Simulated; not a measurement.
## A defect in a wire: (2,2) SiC nanotube, vacancy of one Si

Aim: how much does this defect scatter, and at which energies?

Method: DFT PBE, plane waves, PAW; relaxation of a wire's period, in the first sound run; inputs show where later runs differ.

## (1) Set-up

The cell holds 8 atoms: 4 Si and 4 C. Cell: a = 10.219 Å, b = 10.219 Å, c = 3.100 Å, α = 90.0°, β = 90.0°, γ = 90.0°. Vacuum lies along a and b. The structure's axis is c.

## (2) Relaxing the period

Band widths follow the bond lengths, so the wire is relaxed first. The atoms and the third cell vector are free; the box across stays fixed as vacuum. A Fermi-Dirac smearing is set since the result may be a metal. The pressure printed is a third of the stress's trace over the whole box, vacuum included; only the stress along the axis is relaxed.

File input.yaml:

```yaml
crystal:
  lattice:
    - [10.219, 0.0, 0.0]
    - [0.0, 10.219, 0.0]
    - [0.0, 0.0, 3.1003709455]
  atoms:
    - { symbol: Si, position: [0.332713573, 0.499982786, 0.0] }
    - { symbol: C, position: [0.416348179, 0.355123398, 0.0] }
    - { symbol: C, position: [0.583617392, 0.644842174, 0.0] }
    - { symbol: Si, position: [0.667251999, 0.499982786, 0.0] }
    - { symbol: C, position: [0.355123398, 0.583617392, 0.5] }
    - { symbol: Si, position: [0.499982786, 0.667251999, 0.5] }
    - { symbol: Si, position: [0.499982786, 0.332713573, 0.5] }
    - { symbol: C, position: [0.644842174, 0.416348179, 0.5] }
kpoints:
  mp_grid: { grid: [1, 1, 26] }
scf:
  occupations: { method: fermi_dirac, width: 0.05 }
hamiltonian:
  xc: pbe
relax:
  cell: { fix: [a, b, alpha, beta, gamma] }
  max_steps: 60
```

Command:

```
$ dft run input.yaml --threads 4 --pin off --max-ram 16384MiB --backend cpu --events-out ev --progress --plain --runs-dir out
```

Numbers of over 12 decimals in the logs are rounded to 6 here.

The log of the run:

```text
Engine: dft, aarch64-unknown-linux-gnu
Pseudopotentials: kind: paw
Pseudopotential: Si, paw, valence charge 4, recommended cutoff 420 eV (normal), Si.paw
Pseudopotential: C, paw, valence charge 4, recommended cutoff 420 eV (normal), C.paw
Functional definition: PBE
  parameter kappa = 0.804
  parameter beta = 0.066725
  exchange = pbe_x(kappa = kappa, mu = beta*pi^2/3)
  correlation = pbe_c(beta = beta)
Crystal: 8 atoms, lattice volume = 323.765 Å³
Basis set: ecut = 420 eV, 6295 PW (Γ), exchange–correlation on 144×144×48 points (8 copies of the dense FFT grid, shifted against one another)
Bands: 24, of which v1, the nominal top of the filled ones, is band 16 counted from 1 (15 counted from 0)
Symmetry: 8 space group operations
Space group: P42/m (ITA 84), of the structure as read, at distance tolerance 6.9e-5 Å
k-points: 14 of 26
Non-local potential: Si, projectors of the file, l = 0: 2, l = 1: 2, l = 2: 2
Non-local potential: C, projectors of the file, l = 0: 2, l = 1: 2, l = 2: 1
PAW form: soft (Blöchl's): semilocal exchange-correlation on the pseudo side does not see the compensation charge
PAW one-centre angular grid: Si, 110 points (default); XC on 64 Gauss nodes
PAW one-centre angular grid: C, 110 points (default); XC on 64 Gauss nodes
Initial density: superposition of atomic densities (neutral atoms: chi_scale 0, normalization atom), corrected by the library's trained network
Initial wavefunctions: pseudopotential atomic-orbital guess
Functional: x = pbe(κ = 0.804, μ = 0.219515), c = pbe(β = 0.066725)
SCF iter   1: F=—  HF=-3539.682852 eV  |F-HF|=—  |Δ(HF+E_count)|=         —  Δρ=4.37e-3  dr2=5.11e-2  ethr=1.77e-3  ⟨swp⟩=9.3  Hψ=2383  notcnv=0  defer=1
preconditioner: auto → Resta (q_TF=auto, 1.855 Å⁻¹)  ε∞=2.5  [insulator: Δε(μ)=0.664 eV  Ē_g=9.647 eV  σ=0.050 eV  W_gap=1.00  n_scr=28 (ndim 8)  ℏωp=11.7 eV  f_vac=0.564  D(μ)=0.01/eV (n_scr^D=0)  ε∞_Penn≈2.5  vacuum switching on, ρ_ref=6.7e-3 e/Å³]
SCF iter   2: F=—  HF=-3539.679365 eV  |F-HF|=—  |Δ(HF+E_count)|=   3.49e-3  Δρ=2.17e-3  dr2=8.94e-3  ethr=1.60e-4  ⟨swp⟩=2.9  Hψ=739  notcnv=0  defer=28
SCF iter   3: F=—  HF=-3539.681102 eV  |F-HF|=—  |Δ(HF+E_count)|=   1.74e-3  Δρ=6.20e-4  dr2=1.39e-3  ethr=2.79e-5  ⟨swp⟩=2.9  Hψ=589  notcnv=0  defer=28
SCF iter   4: F=—  HF=-3539.681183 eV  |F-HF|=—  |Δ(HF+E_count)|=   8.08e-5  Δρ=1.48e-4  dr2=7.71e-5  ethr=4.35e-6  ⟨swp⟩=2.5  Hψ=541  notcnv=0  defer=28
SCF iter   5: F=—  HF=-3539.681400 eV  |F-HF|=—  |Δ(HF+E_count)|=   2.17e-4  Δρ=4.17e-5  dr2=4.87e-6  ethr=2.41e-7  ⟨swp⟩=2.2  Hψ=512  notcnv=0  defer=28
SCF iter   6: F=—  HF=-3539.681406 eV  |F-HF|=—  |Δ(HF+E_count)|=   5.61e-6  Δρ=6.04e-6  dr2=1.39e-7  ethr=1.52e-8  ⟨swp⟩=2.2  Hψ=543  notcnv=0  defer=28
SCF iter   7: F=-3539.681406 eV  HF=-3539.681406 eV  |F-HF|=2.49e-9  |Δ(HF+E_count)|=   1.74e-7  Δρ=1.10e-6  dr2=3.75e-9  ethr=3.13e-10  ⟨swp⟩=5.0  Hψ=1241  notcnv=0
SCF 1 converged in 7 iterations: F = -3539.681406 eV  dr2 = 3.75e-9
  greatest PAW one-centre occupation: 0.663 electrons in one spin orbital (limit 2), on the C atom at site 7 (counted from 0), in its partial waves of l = 0
relax step   1: F+E_penalty+E_count = -3539.68140590 eV  Δ(F+E_penalty+E_count) = +0.000e0 eV  max|allowed force component| = 3.227e0 eV/Å  Δτ_max = 0.0000 Å  P = +4.433 GPa  Ω = 323.765 Å³  fix = [a, b, alpha, beta, gamma]  reactions: a +4.225, b +4.225 GPa  (7 SCF iters, dr2 threshold 1.00e-7 eV, accepted)
Crystal: 8 atoms, lattice volume = 329.221 Å³
Basis set: ecut = 420 eV, 6431 PW (Γ), exchange–correlation on 144×144×48 points (8 copies of the dense FFT grid, shifted against one another)
Initial density: handed on by an earlier stage of this run
Initial wavefunctions: those handed on with the density
iter 1 solved again at ethr=2.17e-3 eV; its pass at ethr=3.10e-3 eV (dr2=6.93e-1 eV) is discarded
SCF iter   1: F=—  HF=-3540.858691 eV  |F-HF|=—  |Δ(HF+E_count)|=         —  Δρ=9.73e-3  dr2=6.68e-1  ethr=2.17e-3  ⟨swp⟩=1.1  Hψ=2126  notcnv=0
preconditioner: auto → Resta (q_TF=auto, 1.850 Å⁻¹)  ε∞=2.5  [insulator: Δε(μ)=0.974 eV  Ē_g=9.552 eV  σ=0.050 eV  W_gap=1.00  n_scr=28 (ndim 8)  ℏωp=11.6 eV  f_vac=0.575  D(μ)=0.00/eV (n_scr^D=0)  ε∞_Penn≈2.5  vacuum switching on, ρ_ref=6.6e-3 e/Å³]
SCF iter   2: F=—  HF=-3540.670327 eV  |F-HF|=—  |Δ(HF+E_count)|=   1.88e-1  Δρ=2.96e-3  dr2=2.05e-2  ethr=2.09e-3  ⟨swp⟩=3.1  Hψ=666  notcnv=0  defer=2
SCF iter   3: F=—  HF=-3540.665183 eV  |F-HF|=—  |Δ(HF+E_count)|=   5.14e-3  Δρ=1.06e-3  dr2=2.37e-3  ethr=6.41e-5  ⟨swp⟩=2.2  Hψ=607  notcnv=0  defer=2
SCF iter   4: F=—  HF=-3540.665046 eV  |F-HF|=—  |Δ(HF+E_count)|=   1.37e-4  Δρ=1.46e-4  dr2=5.38e-5  ethr=7.41e-6  ⟨swp⟩=2.9  Hψ=556  notcnv=0  defer=2
SCF iter   5: F=—  HF=-3540.665148 eV  |F-HF|=—  |Δ(HF+E_count)|=   1.03e-4  Δρ=6.43e-5  dr2=1.84e-5  ethr=1.68e-7  ⟨swp⟩=2.0  Hψ=558  notcnv=0  defer=2
SCF iter   6: F=-3540.665146 eV  HF=-3540.665146 eV  |F-HF|=1.26e-7  |Δ(HF+E_count)|=   2.67e-6  Δρ=1.42e-5  dr2=5.67e-7  ethr=2.50e-9  ⟨swp⟩=4.3  Hψ=1575  notcnv=0
SCF 2 converged in 6 iterations: F = -3540.665146 eV  dr2 = 5.67e-7
  greatest PAW one-centre occupation: 0.654 electrons in one spin orbital (limit 2), on the C atom at site 7 (counted from 0), in its partial waves of l = 0
relax step   2: F+E_penalty+E_count = -3540.66514570 eV  Δ(F+E_penalty+E_count) = -9.837e-1 eV  max|allowed force component| = 1.647e0 eV/Å  Δτ_max = 0.0916 Å  P = +1.544 GPa  Ω = 329.221 Å³  energy of the carried Pulay correction = -2.323e-3 eV  fix = [a, b, alpha, beta, gamma]  reactions: a +1.901, b +1.901 GPa  (6 SCF iters, dr2 threshold 8.00e-7 eV, accepted)
Crystal: 8 atoms, lattice volume = 330.514 Å³
Basis set: ecut = 420 eV, 6447 PW (Γ), exchange–correlation on 144×144×48 points (8 copies of the dense FFT grid, shifted against one another)
iter 1 solved again at ethr=2.03e-3 eV; its pass at ethr=3.10e-3 eV (dr2=6.51e-1 eV) is discarded
SCF iter   1: F=—  HF=-3541.147935 eV  |F-HF|=—  |Δ(HF+E_count)|=         —  Δρ=1.09e-2  dr2=6.04e-1  ethr=2.03e-3  ⟨swp⟩=1.0  Hψ=2339  notcnv=0
preconditioner: auto → Resta (q_TF=auto, 1.849 Å⁻¹)  ε∞=2.4  [insulator: Δε(μ)=1.624 eV  Ē_g=9.695 eV  σ=0.050 eV  W_gap=1.00  n_scr=28 (ndim 8)  ℏωp=11.6 eV  f_vac=0.581  D(μ)=0.00/eV (n_scr^D=0)  ε∞_Penn≈2.4  vacuum switching on, ρ_ref=6.8e-3 e/Å³]
SCF iter   2: F=—  HF=-3540.986801 eV  |F-HF|=—  |Δ(HF+E_count)|=   1.61e-1  Δρ=4.20e-3  dr2=4.09e-2  ethr=1.89e-3  ⟨swp⟩=2.8  Hψ=607  notcnv=0
SCF iter   3: F=—  HF=-3540.978738 eV  |F-HF|=—  |Δ(HF+E_count)|=   8.06e-3  Δρ=1.57e-3  dr2=5.10e-3  ethr=1.28e-4  ⟨swp⟩=2.1  Hψ=632  notcnv=0
[...]
relax step   7: F+E_penalty+E_count = -3540.99384985 eV  Δ(F+E_penalty+E_count) = +5.491e-3 eV  max|allowed force component| = 2.118e-1 eV/Å  Δτ_max = 0.1960 Å  P = -0.566 GPa  Ω = 329.545 Å³  energy of the carried Pulay correction = -2.460e-3 eV  fix = [a, b, alpha, beta, gamma]  (8 SCF iters, dr2 threshold 7.77e-8 eV, rejected (line search))
relax step   8: F+E_penalty+E_count = -3541.00250617 eV  Δ(F+E_penalty+E_count) = -3.165e-3 eV  max|allowed force component| = 1.319e-2 eV/Å  Δτ_max = 0.0703 Å  P = +0.005 GPa  Ω = 330.098 Å³  energy of the carried Pulay correction = -2.693e-3 eV  fix = [a, b, alpha, beta, gamma]  reactions: a +0.022, b +0.022 GPa  (9 SCF iters, accepted)
relax step   9: F+E_penalty+E_count = -3541.00518838 eV  Δ(F+E_penalty+E_count) = -2.682e-3 eV  max|allowed force component| = 5.712e-2 eV/Å  Δτ_max = 0.0982 Å  P = -0.103 GPa  Ω = 330.096 Å³  energy of the carried Pulay correction = -2.692e-3 eV  fix = [a, b, alpha, beta, gamma]  reactions: a -0.122, b -0.122 GPa  (8 SCF iters, dr2 threshold 1.09e-8 eV, accepted)
relax step  10: F+E_penalty+E_count = -3541.00588127 eV  Δ(F+E_penalty+E_count) = -6.929e-4 eV  max|allowed force component| = 8.749e-2 eV/Å  Δτ_max = 0.0833 Å  P = -0.208 GPa  Ω = 329.922 Å³  energy of the carried Pulay correction = -2.619e-3 eV  fix = [a, b, alpha, beta, gamma]  reactions: a -0.256, b -0.256 GPa  (7 SCF iters, dr2 threshold 2.04e-7 eV, accepted)
relax step  11: F+E_penalty+E_count = -3541.00722439 eV  Δ(F+E_penalty+E_count) = -1.343e-3 eV  max|allowed force component| = 2.760e-2 eV/Å  Δτ_max = 0.0139 Å  P = -0.022 GPa  Ω = 329.779 Å³  energy of the carried Pulay correction = -2.559e-3 eV  fix = [a, b, alpha, beta, gamma]  reactions: a -0.046, b -0.046 GPa  (5 SCF iters, dr2 threshold 4.78e-7 eV, accepted)
relax step  12: F+E_penalty+E_count = -3541.00782428 eV  Δ(F+E_penalty+E_count) = -5.999e-4 eV  max|allowed force component| = 2.922e-3 eV/Å  Δτ_max = 0.0284 Å  P = +0.002 GPa  Ω = 329.975 Å³  energy of the carried Pulay correction = -2.641e-3 eV  fix = [a, b, alpha, beta, gamma]  reactions: a +0.000, b +0.000 GPa  (7 SCF iters, dr2 threshold 4.76e-8 eV, accepted)
relax step  13: F+E_penalty+E_count = -3541.00835390 eV  Δ(F+E_penalty+E_count) = -5.296e-4 eV  max|allowed force component| = 2.435e-2 eV/Å  Δτ_max = 0.0613 Å  P = -0.043 GPa  Ω = 329.974 Å³  energy of the carried Pulay correction = -2.641e-3 eV  fix = [a, b, alpha, beta, gamma]  reactions: a -0.055, b -0.055 GPa  (9 SCF iters, accepted)
relax step  14: F+E_penalty+E_count = -3541.00848895 eV  Δ(F+E_penalty+E_count) = -1.351e-4 eV  max|allowed force component| = 1.119e-2 eV/Å  Δτ_max = 0.0178 Å  P = -0.026 GPa  Ω = 329.994 Å³  energy of the carried Pulay correction = -2.649e-3 eV  fix = [a, b, alpha, beta, gamma]  reactions: a -0.029, b -0.029 GPa  (7 SCF iters, dr2 threshold 3.71e-8 eV, accepted)
relax step  15: F+E_penalty+E_count = -3541.00854802 eV  Δ(F+E_penalty+E_count) = -5.907e-5 eV  max|allowed force component| = 1.730e-3 eV/Å  Δτ_max = 0.0133 Å  P = +0.003 GPa  Ω = 329.966 Å³  energy of the carried Pulay correction = -2.637e-3 eV  fix = [a, b, alpha, beta, gamma]  reactions: a -0.002, b -0.002 GPa  (7 SCF iters, dr2 threshold 7.83e-9 eV, accepted)
Initial wavefunctions: pseudopotential atomic-orbital guess (no wavefunctions were taken with the density)
iter 1 solved again at ethr=5.08e-7 eV; its pass at ethr=3.10e-3 eV (dr2=1.62e-4 eV) is discarded
SCF iter   1: F=—  HF=-3541.011738 eV  |F-HF|=—  |Δ(HF+E_count)|=         —  Δρ=5.69e-5  dr2=1.51e-6  ethr=5.08e-7  ⟨swp⟩=3.9  Hψ=3470  notcnv=0
preconditioner: auto → Resta (q_TF=auto, 1.849 Å⁻¹)  ε∞=2.4  [insulator: Δε(μ)=1.513 eV  Ē_g=9.791 eV  σ=0.050 eV  W_gap=1.00  n_scr=28 (ndim 8)  ℏωp=11.6 eV  f_vac=0.576  D(μ)=0.00/eV (n_scr^D=0)  ε∞_Penn≈2.4  vacuum switching on, ρ_ref=7.0e-3 e/Å³]
SCF iter   2: F=—  HF=-3541.011897 eV  |F-HF|=—  |Δ(HF+E_count)|=   1.59e-4  Δρ=2.89e-5  dr2=3.36e-7  ethr=4.72e-9  ⟨swp⟩=2.1  Hψ=588  notcnv=0
SCF iter   3: F=—  HF=-3541.011901 eV  |F-HF|=—  |Δ(HF+E_count)|=   4.73e-6  Δρ=6.61e-6  dr2=4.69e-8  ethr=1.05e-9  ⟨swp⟩=2.4  Hψ=542  notcnv=0
SCF iter   4: F=—  HF=-3541.011902 eV  |F-HF|=—  |Δ(HF+E_count)|=   1.76e-7  Δρ=5.34e-7  dr2=5.60e-10  ethr=1.47e-10  ⟨swp⟩=2.0  Hψ=546  notcnv=0
SCF iter   5: F=-3541.011902 eV  HF=-3541.011902 eV  |F-HF|=1.15e-10  |Δ(HF+E_count)|=  3.16e-10  Δρ=1.70e-7  dr2=3.46e-11  ethr=1.00e-12  ⟨swp⟩=6.0  Hψ=1462  notcnv=0
SCF 16 converged in 5 iterations: F = -3541.011902 eV  dr2 = 3.46e-11
relax step  16: F+E_penalty+E_count = -3541.01190154 eV  Δ(F+E_penalty+E_count) = -3.354e-3 eV  max|allowed force component| = 2.119e-3 eV/Å  Δτ_max = 0.0000 Å  P = +0.023 GPa  Ω = 329.966 Å³  fix = [a, b, alpha, beta, gamma]  reactions: a +0.013, b +0.013 GPa  stress off target by 4.27e-2 GPa on what of the cell is left free  SCF on the basis re-selected at this cell (its energy is not comparable with the rows above)  (5 SCF iters)
basis re-selected at this cell: Δ(F+E_penalty+E_count) = -3.354e-3 eV, ΔP = +0.020 GPa vs the last step (what re-selecting the basis moved, of the pressure what is left beyond the Pulay correction that the steps carried, after the strain that the cell walked since its last selection, with what the two solves' SCF thresholds leave and, on support functions, any second-order correction that the steps lacked; it is no m [...]
SCF converged after 5 iterations
Free energy (F): -3541.011902 eV
Harris-Foulkes:  -3541.011902 eV  (|F-HF|=1.15e-10)
Internal energy: -3541.011901 eV  (E = F + TS)
E sigma→0 (E₀):  -3541.011901 eV
Entropy (-TS):   -0.000000 eV (-0.000 meV/atom)
Fermi energy:    -0.765597 eV
--- Per-component energies (eV) ---
  E_band       = -233.387987
  E_kinetic    = 526.535870
  E_local      = -4075.136907  (includes V_loc(G=0)·N_el)
  E_nonlocal   = 208.886561
  E_hartree    = 1784.181803
  E_xc         = -414.392182
  E_vxc        = -426.728653  (∫ρ·V_xc dr)
  E_paw        = -2447.003801  (= ΣΔE_a)
  E_vpaw       = -35.308554  (= ΣTr[D̂ρ^β])
  E_aug_tail   = 0.000055  (compensation charges beyond the density's cutoff)
  E_ewald      = 875.916700
  E_smearing   = -0.000000  (= −TS)
  E_closure    = 0.000000  (closes the sum)
  Σ components = -3541.011902   (vs F -3541.011902, Δ=0.00e0)
--- Forces (eV/Å), atoms counted from 1 ---
  atom   1  Si     0.00124916    -0.00211936     0.00000000
  atom   2  C     -0.00178151     0.00004545    -0.00000000
  atom   3  C      0.00178151    -0.00004545     0.00000000
  atom   4  Si    -0.00124916     0.00211936    -0.00000000
  atom   5  C      0.00004545     0.00178151     0.00000000
  atom   6  Si    -0.00211936    -0.00124916    -0.00000000
  atom   7  Si     0.00211936     0.00124916     0.00000000
  atom   8  C     -0.00004545    -0.00178151    -0.00000000
  max |Σ_I F_I| component: 2.17e-19 eV/Å
--- Stress (GPa, compression-positive) ---
        0.013481       0.000000       0.000000
       -0.000000       0.013481      -0.000000
        0.000000      -0.000000       0.042730
  P = ⅓ Tr σ = 0.0232 GPa (0.232 kbar)
--- Relaxed structure (15 steps of the walk, 14 accepted, 1 SCFs on fresh bases) ---
  F+E_penalty+E_count = -3541.01190154 eV   max|allowed force component| = 2.119e-3 eV/Å   (the final SCF, on the basis selected at the relaxed cell)
  cell:  # Å, volume = 329.9659 Å³
    - [10.219, 0, 0]
    - [0, 10.219, 0]
    - [0, 0, 3.159747]
  atoms:
    - { symbol: Si, position: [0.347179, 0.460979, 0] }
    - { symbol: C, position: [0.456780, 0.321537, 0] }
    - { symbol: C, position: [0.543185, 0.678429, 0] }
    - { symbol: Si, position: [0.652787, 0.538987, 0] }
    - { symbol: C, position: [0.321537, 0.543185, 0.500000] }
    - { symbol: Si, position: [0.460979, 0.652787, 0.500000] }
    - { symbol: Si, position: [0.538987, 0.347179, 0.500000] }
    - { symbol: C, position: [0.678429, 0.456780, 0.500000] }
```

Elapsed: 27 s, on 4 threads of Arm Neoverse V2, shared host; peak memory 0.64 GiB; 1.7 min of CPU time.

Relaxation path:

| step | energy less that of the first step (eV) | largest force component (eV/Å) | pressure (GPa) | volume (Å³) |
| --- | --- | --- | --- | --- |
| 1 | 0.0000 | 3.2267 | 4.43 | 323.77 |
| 2 | -0.9837 | 1.6472 | 1.54 | 329.22 |
| 3 | -1.2973 | 0.2429 | -0.01 | 330.51 |
| 4 | -1.3082 | 0.1624 | 0.00 | 331.06 |
| 5 | -1.3144 | 0.0128 | 0.07 | 330.00 |
| 6 | -1.3179 | 0.0353 | -0.03 | 329.59 |
| 7 | -1.3124 | 0.2118 | -0.57 | 329.55 |
| 8 | -1.3211 | 0.0132 | 0.01 | 330.10 |
| 9 | -1.3238 | 0.0571 | -0.10 | 330.10 |
| 10 | -1.3245 | 0.0875 | -0.21 | 329.92 |
| 11 | -1.3258 | 0.0276 | -0.02 | 329.78 |
| 12 | -1.3264 | 0.0029 | 0.00 | 329.98 |
| 13 | -1.3269 | 0.0243 | -0.04 | 329.97 |
| 14 | -1.3271 | 0.0112 | -0.03 | 329.99 |
| 15 | -1.3271 | 0.0017 | 0.00 | 329.97 |
| 16* | -1.3305 | 0.0021 | 0.02 | 329.97 |

Relaxation steps marked * repeat the geometry before them on a plane-wave basis chosen anew for their cell, so energy and pressure can jump there. Relaxation step 7 was tried and not accepted.

The run keeps the 8 symmetry operations that it works with, so distortions that break them were not tested.

| cell as run | before | after | change |
| --- | --- | --- | --- |
| c (Å) | 3.100 | 3.160 | +1.9 % |

The atoms that moved most (Å, along periodic axes as changes of fractional coordinates times the final cell, across vacuum about the mean position):

| atom | dx | dy | dz | length |
| --- | --- | --- | --- | --- |
| C2 | 0.413 | -0.343 | 0.000 | 0.537 |
| C8 | 0.343 | 0.413 | 0.000 | 0.537 |
| C5 | -0.343 | -0.413 | 0.000 | 0.537 |
| C3 | -0.413 | 0.343 | 0.000 | 0.537 |
| Si6 | -0.399 | -0.148 | 0.000 | 0.425 |
| Si1 | 0.148 | -0.399 | 0.000 | 0.425 |
| Si4 | -0.148 | 0.399 | 0.000 | 0.425 |
| Si7 | 0.399 | 0.148 | 0.000 | 0.425 |

This step gave:

```yaml
cell_length_along_the_wire: 3.160 Å
```

The cell's length comes to 3.160 Å with spin left out.

(Part 1 of 5 ends here.)

[Logs are printed without paths, hosts, clocks, repeated set-up lines and the standing remarks that a program may print on its own settings, such as how far it seeks lower states.]

[Hosts, paths, dates, database ids (printed as entryN), source tags and the programs' standing remarks are cut or masked in the printed files.]
